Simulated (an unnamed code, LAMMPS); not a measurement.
# Free surface of ionic liquid triethylsulfonium formate with water at 340 K (81 atoms): cheaper and dearer calculations compared, part 3 of 4

One fixed geometry of free surface of ionic liquid triethylsulfonium formate with water at 340 K (81 atoms) is solved on a ladder of settings. A setting counts as converged where the r.m.s. difference of forces stays under 1 % of the r.m.s. force.

unnamed code; Kohn-Sham DFT, PBE+D4, PAW (set soft_2), plane waves.

The cell: 21 C, 3 S, 50 H and 7 O. The network of contacts between molecules at the start is that of the classical potential that made the cell. Beside vacuum, support functions can miss their usual error bounds without a warning. Sampling is at Γ alone, for a cell whose shortest periodic width is 9 Å.

So far. Step 9 (Dispersion D3(BJ)): Forces differ from the reference by 2.8 meV/Å r.m.s., 0.30 % of their size. Step 10 (Support functions low): Forces differ from the reference by 6.5 meV/Å r.m.s., 0.69 % of their size, within a tolerance of 1 %; the energy by -3.7 meV/atom. It took 79 s and 16 cycles; the reference's time can't be set against it, since the two runs asked for unlike analyses.

### Step 11. Functional PBEsol+D4

PBEsol restores the gradient expansion of exchange for slowly varying densities and usually gives shorter bonds in solids than PBE. Besides, the parameters of the dispersion term change with the functional.

This step: Kohn-Sham DFT, PBEsol+D4, PAW (set soft_2), plane waves (unnamed code).

File input.yaml:

```yaml
crystal:
  lattice:
    - [8.57364, 0.0, 0.0]
    - [0.0, 8.57364, 0.0]
    - [0.0, 0.0, 21.34624]
  atoms:
    [... the 81 atom lines of step 3 ...]
kpoints:
  mp_grid: { grid: [1, 1, 1] }
hamiltonian:
  xc: pbesol
  dispersion: d4
scf:
  occupations: { method: fixed }
output:
  forces: true
  populations: true
  dos:
    method: { smearing: { sigma: 0.15 } }
    de: 0.1
    projected: { site_lists: { C: [C], H: [H], O: [O], S: [S] } }
  eigenvalues: true
```

The run is started by

```console
dft run input.yaml --threads 4 --pin off --max-ram 8192MiB --backend cpu --events-out ev --progress --plain --runs-dir out
```

Numbers of over 12 decimals in the logs are rounded to 6 here.

The program printed:

```text
[...]
Crystal: 81 atoms, lattice volume = 1569.105 Å³
Basis set: ecut = 420 eV, 30647 PW (Γ), exchange–correlation on 120×120×288 points (8 copies of the dense FFT grid, shifted against one another)
Bands: 178, of which v1, the nominal top of the filled ones, is band 97 counted from 1 (96 counted from 0)
Symmetry: 1 space group operations
[...]
k-points: 1
[...]
SCF iter   1: F=—  HF=-12545.989727 eV  |F-HF|=—  |Δ(HF+E_count)|=         —  Δρ=5.19e-3  dr2=1.03e0  ethr=1.77e-3  ⟨swp⟩=5.0  Hψ=653  notcnv=0  defer=79
[...]
SCF iter   9: F=—  HF=-12545.622935 eV  |F-HF|=—  |Δ(HF+E_count)|=   1.35e-6  Δρ=5.11e-6  dr2=3.08e-7  ethr=2.42e-9  ⟨swp⟩=2.0  Hψ=199  notcnv=0  defer=75
SCF iter  10: F=-12545.622935 eV  HF=-12545.622935 eV  |F-HF|=4.90e-8  |Δ(HF+E_count)|=   3.66e-7  Δρ=1.65e-6  dr2=3.72e-8  ethr=5.15e-11  ⟨swp⟩=19.0  Hψ=1431  notcnv=0
SCF 1 converged in 10 iterations: F = -12545.622935 eV  dr2 = 3.72e-8
[...]
SCF converged after 10 iterations
Free energy (F): -12545.622935 eV
[...]
Internal energy: -12545.622935 eV  (E = F + TS)
E sigma→0 (E₀):  -12545.622935 eV
Fermi energy:    -1.840277 eV
[...]
Σ components = -12545.622935   (vs F -12545.622935, Δ=0.00e0)
--- Forces (eV/Å), atoms counted from 1 ---
  atom   1  C     -0.12035704    -0.30942133    -0.08381412
  atom   2  C     -1.53930398    -1.46824460     0.21796287
  atom   3  S      0.16794963     3.04138224     2.31459584
  atom   4  C      1.65280858     1.02755135    -1.54206100
[...]
atom  81  H     -0.03392436    -0.73310216     0.30214700
  max |Σ_I F_I| component: 1.90e-4 eV/Å
--- Band table (eV) ---
[...]
--- Löwdin populations: 81 sites ---
  site symbol       q [e]
     0      C      4.4773
     1      C      4.3551
     2      S      5.2646
[...]
80      H      0.6212
  spilling = 0.014301 (of n_electrons = 194.000000)
```

Run time: 8.6 s. Hardware: 4 threads of Intel Xeon Platinum 8488C (Sapphire Rapids), shared host; peak memory 1.4 GiB.

Forces differ from the reference by 127 meV/Å r.m.s., 13 % of their size; the gap by +0.023 eV.

### Step 12. Other settings

Changed here: scf.convergence.dr2_threshold = 0.0001, scf.occupations.method = "methfessel_paxton" and scf.occupations.width = 0.15.

This step: Kohn-Sham DFT, PBE+D4, PAW (set soft_2), plane waves (unnamed code).

input.yaml, the sections that differ from step 11:

```yaml
hamiltonian:
  xc: pbe
  dispersion: d4
scf:
  occupations: { method: methfessel_paxton, width: 0.15 }
  convergence: { dr2_threshold: 0.0001 }
output:
  forces: true
  populations: true
  dos:
    method: { smearing: { sigma: 0.08 } }
    de: 0.1
    projected: { site_lists: { C: [C], H: [H], O: [O], S: [S] } }
  eigenvalues: true
# crystal, kpoints: as in step 11
```

The program printed:

```text
Warning: scf.convergence.dr2_threshold = 1e-4 eV is looser than this run's default, which is 1e-7 eV or tighter. The error in the forces grows as the threshold's square root, so leave the key out unless less accurate forces are enough
[...]
Crystal: 81 atoms, lattice volume = 1569.105 Å³
Basis set: ecut = 420 eV, 30647 PW (Γ), exchange–correlation on 120×120×288 points (8 copies of the dense FFT grid, shifted against one another)
Bands: 178, of which v1, the nominal top of the filled ones, is band 97 counted from 1 (96 counted from 0)
Symmetry: 1 space group operations
[...]
k-points: 1
[...]
SCF iter   1: F=—  HF=-12746.653835 eV  |F-HF|=—  |Δ(HF+E_count)|=         —  Δρ=5.64e-3  dr2=1.21e0  ethr=1.77e-3  ⟨swp⟩=6.0  Hψ=872  notcnv=0  defer=32
[...]
SCF iter   7: F=-12746.204974 eV  HF=-12746.204981 eV  |F-HF|=6.74e-6  |Δ(HF+E_count)|=   6.60e-5  S|Δr|=    0.00e0  Δρ=4.09e-5  dr2=2.24e-5  ethr=5.15e-8  ⟨swp⟩=17.0  Hψ=1274  notcnv=0
SCF 1 converged in 7 iterations: F = -12746.204974 eV  dr2 = 2.24e-5
[...]
SCF converged after 7 iterations
[...]
Free energy (F): -12746.204974 eV
[...]
Internal energy: -12746.204974 eV  (E = F + TS)
E sigma→0 (E₀):  -12746.204974 eV
Fermi energy:    -0.945940 eV
Step filling:    the computed levels leave a gap of 1.7333 eV = 11.6 smearing widths at the electron count; against every level under it full and every level over it empty, smearing changes F+E_penalty+E_count by +2.63e-13 meV and its σ→0 estimate by -4.18e-12 meV
[...]
--- Forces (eV/Å), atoms counted from 1 ---
  atom   1  C     -0.39311051    -0.40843398     0.00642411
  atom   2  C     -1.36902239    -1.29179929     0.55929827
  atom   3  S      0.10578509     2.81050120     2.20702578
  atom   4  C      1.45498582     1.29135067    -1.46237794
  atom   5  C      1.73492530    -1.06495723     0.21150530
  atom   6  C      1.23759287    -1.65995161    -2.31830680
  atom   7  C      0.49933039     0.92151670    -0.08930204
  atom   8  H     -0.18093386     0.04422633     0.05108131
  atom   9  H     -0.27500131    -0.44714113    -0.28836220
  atom  10  H      0.07793121     0.46827002    -0.07420719
  atom  11  H      0.15919596     1.18038778    -0.62614855
  atom  12  H      1.14317452    -0.61801997     0.26178332
  atom  13  H     -1.01487559    -1.09394325     0.56617259
  atom  14  H     -0.94288003    -0.12963207     0.52521555
[...]
atom  80  H     -0.27312937     1.03730778     0.00104959
  atom  81  H      0.11962514    -0.87239164     0.35874656
  max |Σ_I F_I| component: 1.26e-3 eV/Å
--- Band table (eV) ---
[...]
--- Löwdin populations: 81 sites ---
  site symbol       q [e]
     0      C      4.4584
     1      C      4.3442
     2      S      5.2624
[...]
80      H      0.6196
  spilling = 0.014865 (of n_electrons = 194.000000)
```

It took 8.7 s on 4 threads; peak memory 1.3 GiB.

The program notes that the SCF threshold is loose for forces.

Forces differ from the reference by 0.26 meV/Å r.m.s., 0.027 % of their size, well within a tolerance of 1 %.

Runs without a result: support functions high (refused); support functions high (refused); JTH PAW set (refused).

### Step 13. What each setting buys

Differences are against the plane-wave reference (Kohn-Sham DFT, PBE+D4, PAW (set soft_2), plane waves), whose r.m.s. force component is 0.948 eV/Å. Energies are set beside the reference only for runs with its functional, potentials and electron count. Times are for 4 threads of Intel Xeon Platinum 8488C (Sapphire Rapids), shared host. The reference's time includes grids, which some other runs skip.

```
                                                                                                                  run  Δ force, r.m.s. (meV/Å)  share of r.m.s. force (%)  Δ energy (meV/atom)  Δ gap (eV)  cycles   time  host memory (GiB)
                                                                                                            reference                        -                          -                    -           -      10  9.2 s                1.4
                                                                                                        cutoff 300 eV                     72.7                       7.67                 95.9      0.0056      10  5.7 s               0.95
                                                                                                JTH PAW set (1380 eV)                     12.4                       1.31                    -      0.0029      12   86 s                7.6
                                                                                                    dispersion D3(BJ)                     2.85                      0.300                    -           0      10  8.5 s                1.4
                                                                                                support functions low                     6.52                      0.688                -3.69      2.0e-4      16   79 s                2.8
                                                                                                 functional PBEsol+D4                      127                       13.4                    -      0.0226      10  8.6 s                1.4
scf.convergence.dr2_threshold = 0.0001, scf.occupations.method = "methfessel_paxton" and scf.occupations.width = 0.15                    0.259                     0.0273               1.0e-4      2.0e-4       7  8.7 s                1.3
```

### Step 14. What the reference run shows

The comparisons rest on this run, so its electronic structure is set out here.

Neighbours are counted within 1.34 Å (H-C), 1.21 Å (H-O), 1.85 Å (C-C), 1.68 Å (C-O), 2.21 Å (C-S).

Length of the force by element and coordination:

```
element  coordination  atoms  mean length of the force (eV/Å)  spread  least   most
      C           all     21                             2.06   0.816  0.567   3.54
      C             3      3                             1.30   0.242   1.11   1.64
      C             4     18                             2.19   0.809  0.567   3.54
      H           all     50                             1.09   0.567  0.184   2.57
      O           all      7                            0.981   0.480  0.465   1.76
      O             1      6                             1.05   0.483  0.465   1.76
      O             2      1                            0.550       0  0.550  0.550
      S           all      3                             3.14   0.683   2.17   3.67
```

Löwdin charges by element and coordination (they lack the spilled electrons, 0.036 e an atom on average):

```
element  coordination  atoms  mean charge (e)  spread   least    most
      C           all     21           -0.279   0.296  -0.490   0.439
      C             3      3            0.433  0.0052   0.427   0.439
      C             4     18           -0.398  0.0611  -0.490  -0.283
      H           all     50            0.211  0.0569   0.023   0.383
      O           all      7           -0.579  0.0885  -0.784  -0.502
      O             1      6           -0.545  0.0312  -0.595  -0.502
      O             2      1           -0.784       0  -0.784  -0.784
      S           all      3            0.749  0.0218   0.729   0.779
```

States in the cell by windows of 1 eV, zero at the Fermi level; the larger projections on atomic orbitals stand beside the total:

```
from (eV)  to (eV)  total   C p  H s   O p  S p  C s
      -18      -17    1.6   0.3  0.1   0.0  0.0  0.3
      -17      -16    1.9   0.2  0.4   0.0  0.1  1.1
      -16      -15    9.8   0.7  2.4   0.0  0.5  6.0
      -15      -14    1.9   0.3  0.4   0.0  0.0  0.8
      -14      -13    4.5   0.8  1.0   0.0  0.0  1.8
      -13      -12    1.5   0.3  0.5   0.0  0.1  0.6
      -12      -11   12.4   2.5  4.0   0.0  0.7  4.7
      -11      -10    4.1   1.1  1.2   0.0  0.3  1.1
      -10       -9    0.0   0.0  0.0   0.0  0.0  0.0
       -9       -8   11.2   5.7  2.2   0.7  1.4  0.6
       -8       -7   22.6  12.7  5.1   1.1  1.8  0.8
       -7       -6    9.5   5.4  2.4   0.8  0.5  0.1
       -6       -5   30.2  15.8  6.4   4.2  2.0  0.1
       -5       -4   33.9  15.5  7.8   6.6  2.7  0.1
       -4       -3    8.5   4.3  2.9   0.4  0.7  0.0
       -3       -2    2.0   0.1  0.1   1.6  0.0  0.0
       -2       -1    3.5   0.0  0.0   3.4  0.0  0.0
       -1        0   14.8   0.2  1.0  13.3  0.0  0.1
        0        1    1.7   0.0  0.3   1.4  0.0  0.0
        1        2    3.1   0.9  0.2   0.0  1.1  0.4
        2        3    8.9   2.6  0.5   0.0  3.3  1.1
        3        4    5.8   0.5  1.9   0.1  0.0  0.7
        4        5   18.1   3.8  4.1   0.7  0.7  1.3
```

With fixed occupations the program's Fermi level is the highest filled level; weight inside the gap is the broadening of levels at its edges.

Between -22 and -18 eV lie 18 more states.

The levels nearest the highest filled one (over half full), pooled over k-points and spins:

```
level less the highest filled one (eV)  occupation
                                -0.679           2
                                -0.549           2
                                -0.319           2
                                -0.298           2
                               -0.0663           2
                                     0           2
                                  1.73           0
                                  1.98           0
                                  2.19           0
                                  2.42           0
                                  2.43           0
                                  2.62           0
```

Planar average of the electrostatic potential energy along the normal, with the Fermi level as zero, after a running mean with a triangular window 4 Å wide at its base:

```
height (Å)  potential energy (eV)
       0.0                   4.54
       0.6                   4.60
       1.2                   4.67
       1.8                   4.73
       2.4                   4.75
       3.0                   4.61
       3.7                   4.01
       4.3                   3.06
       4.9                   1.81
       5.5                   0.55
       6.1                  -0.54
       6.7                  -1.17
       7.3                  -1.44
       7.9                  -1.35
       8.4                  -1.03
       9.0                  -0.56
       9.6                  -0.03
      10.2                   0.71
      11.0                   1.75
      11.6                   2.34
      12.2                   2.39
      12.7                   1.89
      13.3                   1.03
      13.9                   0.27
      14.5                   0.01
      15.1                   0.34
      15.7                   1.31
      16.3                   2.41
      16.9                   3.33
      17.5                   3.89
      18.2                   4.14
      18.8                   4.24
      19.4                   4.31
      20.0                   4.38
      20.6                   4.45
      21.2                   4.52
```

Electrostatic potential energy in the ca plane at fractional y = 0.325, with atoms of H and C and S and O within 0.2 Å of it. With pseudopotentials it is smooth inside the atoms' cores, unlike the true potential.

Ten even steps from '0' (-32 eV) to '9' (4 eV), each cell a mean:
```
99999999999999999999865788874489999999999999
99999999999999999999988898878899999999999999
99999999999999999999999999888999999999999999
99999999999999999888999999889999999999999999
99999999999999999878899999889999999999999999
99999999999999998878899999999999999999999889
99999999999999999888999999999999999999999878
99999999999999999999999999999998899999998767
99999999999999999999999999999961059999998424
99999999999999999999999999999830029999986000
99999999999999999999999999999730039999985000
99999999999999999999999999878654489999987312
99999999999999889999999998314657899999987667
99999999999999889999999997003778999999887778
99999999999999999999999999426999999999887667
99999999999999999999999999999999999888873114
99999999999999999999999999999999998788750000
99999999999999999999999999999999988778740000
99999999999999999999999999999999998888851001
99999999999999999999999999999999999998875336
99999999999999999999988899998899999999888778
99999999999999999999864789985589999999998889
99999999999999999999820688870069999999999999
```
Columns run along c (16.0 Å, from fractional 0.00 to 0.75 of the cell; values clipped at the 3rd and 97th percentile), rows up along a (8.6 Å). Atoms in or near the plane, at fractional coordinates: H at (0.49, 0.01), H at (0.37, 0.01), C at (0.72, 0.55), S at (0.71, 0.24), O at (0.54, 0.57).

Valence density in the ca plane at fractional y = 0.325, with atoms of H and C and S and O within 0.2 Å of it. It is the smooth field of the valence electrons, not physical close to the nuclei.

Ten steps, logarithmic in the rise over the least value, from '0' (0.0 e/Å³) to '9' (6.7 e/Å³), each cell a mean:
```
00000000000000000000234432356531000000000000
00000000000000000000122222344321000000000000
00000000000000000000001112333210000000000000
00000000000000000111100001232100000000000000
00000000000000001232100001221100110000000000
00000000000000001232110000111001110000001121
00000000000000000121110000000112221000002343
00000000000000000000000000000234532000013554
00000000000000000000000000001368863100024565
00000000000000000000000000012479984200124677
00000000000000000000000011223479974100135677
00000000000000111000000113555567652100135666
00000000000000111100000125786554421001234554
00000000000000111000000135887543210001234443
00000000000000010000000024675421100111234443
00000000000000000000000012443210001222345555
00000000000000000000000001111100012333456556
00000000000000000000000000000000012443456456
00000000000000000000000000000000002233345566
00000000000000000000001100000000000111234554
00000000000000000000122211112210000001122332
00000000000000000000245422234421000000111110
00000000000000000001256532356631000000111000
```
Columns run along c (16.0 Å, from fractional 0.00 to 0.75 of the cell), rows up along a (8.6 Å). Atoms in or near the plane, at fractional coordinates: H at (0.49, 0.01), H at (0.37, 0.01), C at (0.72, 0.55), S at (0.71, 0.24), O at (0.54, 0.57).

Mean Löwdin charges: C -0.28, H +0.21, O -0.58, S +0.75 e (they miss 1.5 % of the electrons, so they add up to more than the cell's charge). The potential slopes across the vacuum by 0.12 eV/Å: the slab bears a dipole, and with periodic images along the normal there is no flat vacuum level to read.

[end of part 3 of 4]

[Logs are printed without paths, hosts, clocks, repeated set-up lines and the standing remarks that a program may print on its own settings, such as how far it seeks lower states.]

[Hosts, paths, dates, database ids (printed as entryN), source tags and the programs' standing remarks are cut or masked in the printed files.]
